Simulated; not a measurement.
## V(110): dipole of the cell against applied field, fitted and tested on a withheld row

System: V(110), 6 V in the cell. Cell as run: a = 2.615, b = 2.615, c = 28.677 Å, angles 90.0, 90.0, 70.5°, 6 atoms. From the study “How V(110) screens a field”.

Method: plane-wave DFT, r2SCAN, built-in PAW; screening of a field by a metal slab. The program's warnings: bands taken in, vacuum below Fermi and xc potential rough in thin density. The atoms are held at bulk positions with the tabulated experimental lattice constant. The main runs have no spin polarisation; a magnetic state could lie lower and would change these results.

The table, with one value held back:

| applied field (V/Å) | dipole of the cell (e·Å) |
| --- | --- |
| -0.2 | -0.1067 |
| -0.1 | -0.0533 |
| -0.05 | -0.0267 |
| 0 | 0.0000 |
| 0.05 | 0.0267 |
| 0.1 | ? |
| 0.2 | 0.1067 |
| 0.4 | 0.2135 |

Choose a law, fit it, and give the withheld dipole of the cell (applied field = 0.1 V/Å).

**Law.** In a weak field the induced dipole is proportional to the field, so the points should lie on a straight line whose intercept is the permanent dipole. In symbols, p = c0 + c1 F, with dipole of the cell in e·Å.

**Fit.** Least squares on 7 rows: the means are 0.0428571 for F and 0.0228857 for the value; the sums about the means are Sxx = 0.242143 and Sxy = 0.129214. So c1 = Sxy/Sxx = 0.533628 and c0 = 0.0228857 − c1 × 0.0428571 = 1.5929e-5.

| applied field (V/Å) | computed | fit | computed − fit |
| --- | --- | --- | --- |
| -0.2 | -0.1067 | -0.10671 | 0.00001 |
| -0.1 | -0.0533 | -0.05335 | 0.00005 |
| -0.05 | -0.0267 | -0.02667 | -0.00003 |
| 0 | 0.0000 | 0.00002 | -0.00002 |
| 0.05 | 0.0267 | 0.02670 | 0.00000 |
| 0.2 | 0.1067 | 0.10674 | -0.00004 |
| 0.4 | 0.2135 | 0.21347 | 0.00003 |

The slope, 0.534 e Å²/V, is the response of the cell; times 14.40 eV Å it is a polarisability volume α of 7.68 Å³. Over the cell's area of 6.449 Å², 4πα/A = 15 Å, which in a slab model is d (1 − 1/ε).

**Prediction.** At applied field = 0.1 V/Å the law predicts 0.05338 e·Å. The computed value is 0.0533 e·Å, 0.00008 below the prediction (0.1 % of it). The row lies between fitted rows, so this is an interpolation. The miss is 2.6 times the rms residual of the fit, 0.00003.

Wall times in the study that this comes from, which may hold more runs than are used here (SCF, r2SCAN, V, 6 atoms, k-mesh 20×20×1, cutoff 500 eV): 8 runs, 60 s to 2.5 min each, on 4 threads of Arm Neoverse V2, shared host.

[Hosts, paths, dates, database ids (printed as entryN), source tags and the programs' standing remarks are cut or masked in the printed files.]

[Maps of the electrostatic potential energy from the program leave out the sawtooth potential of an applied field or a dipole correction, so their vacuum need not be flat; planar profiles and work functions include it.]
